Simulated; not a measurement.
# Is the response still linear at 0.25 V/Å? 2H-NbSTe bilayer, like faces together

The dipole of a slab grows in proportion to a weak field along its normal. Does the weak-field slope carry to a strong field?

**Method.** Plane waves with PAW datasets (the program's set soft_2), PBE-D4; atoms held at their relaxed places, 18 Å of vacuum, dipole correction, cell area 10.58 Å², spin-polarised, 18×18 k-points, smearing 0.02585 eV. Without field the slab has no gap over 0.05 eV.

```tsv
run	field (V/Å)	dipole (e·Å)
run 1	−0.03	−0.02207
run 2	0.00	−0.00060
run 3	0.03	0.02086
run 4	0.25	?
```

**Question.** What value belongs in the row marked “?”, and how far can the other rows tell?

A least-squares line through the 3 rows shown has slope 0.715500 and intercept −0.000603; no row lies more than 0.00001 e·Å off it. A perfect conductor with that slope would be 180.95 × 0.71550 / 10.58 = 12.24 Å thick. At 0.25 it gives 0.715500 × 0.25 + (−0.000603) = 0.17827 e·Å, beyond the rows fitted. Rounding and scatter of the rows alone allow about ±0.00004 e·Å there.

The run itself gives 0.17831 e·Å: a miss of +0.00004 e·Å. That is under 1 % of the induced dipole, so the response is still linear.

**Limits.** Ions are held, so this is the electronic response. Of the series that stay linear within 1 %, this collection keeps about one in seven, and it keeps all that bend. With a small gap or none the response hangs on mesh and smearing, which were not varied here. Spin-orbit coupling is left out, which changes the bands of elements this heavy.

Wall times in the study that this comes from, which may hold more runs than are used here (PBE-D4, spin-polarised, NbTeS, 6 atoms, cutoff 420 eV), all on 4 threads of Arm Neoverse V1, shared host:

| run | k-mesh | runs | wall time |
| --- | --- | --- | --- |
| cell relaxation | 12×12×1 | 1 | 5.9 min |
| SCF, bands and DOS | 18×18×1 | 2 | 79 to 80 s each |
| SCF and bands | 18×18×1 | 4 | 69 to 70 s each |
| relaxation of atoms | 12×12×1 | 2 | 66 to 84 s each |

[Logs are printed without paths, hosts, clocks, repeated set-up lines and the standing remarks that a program may print on its own settings, such as how far it seeks lower states.]
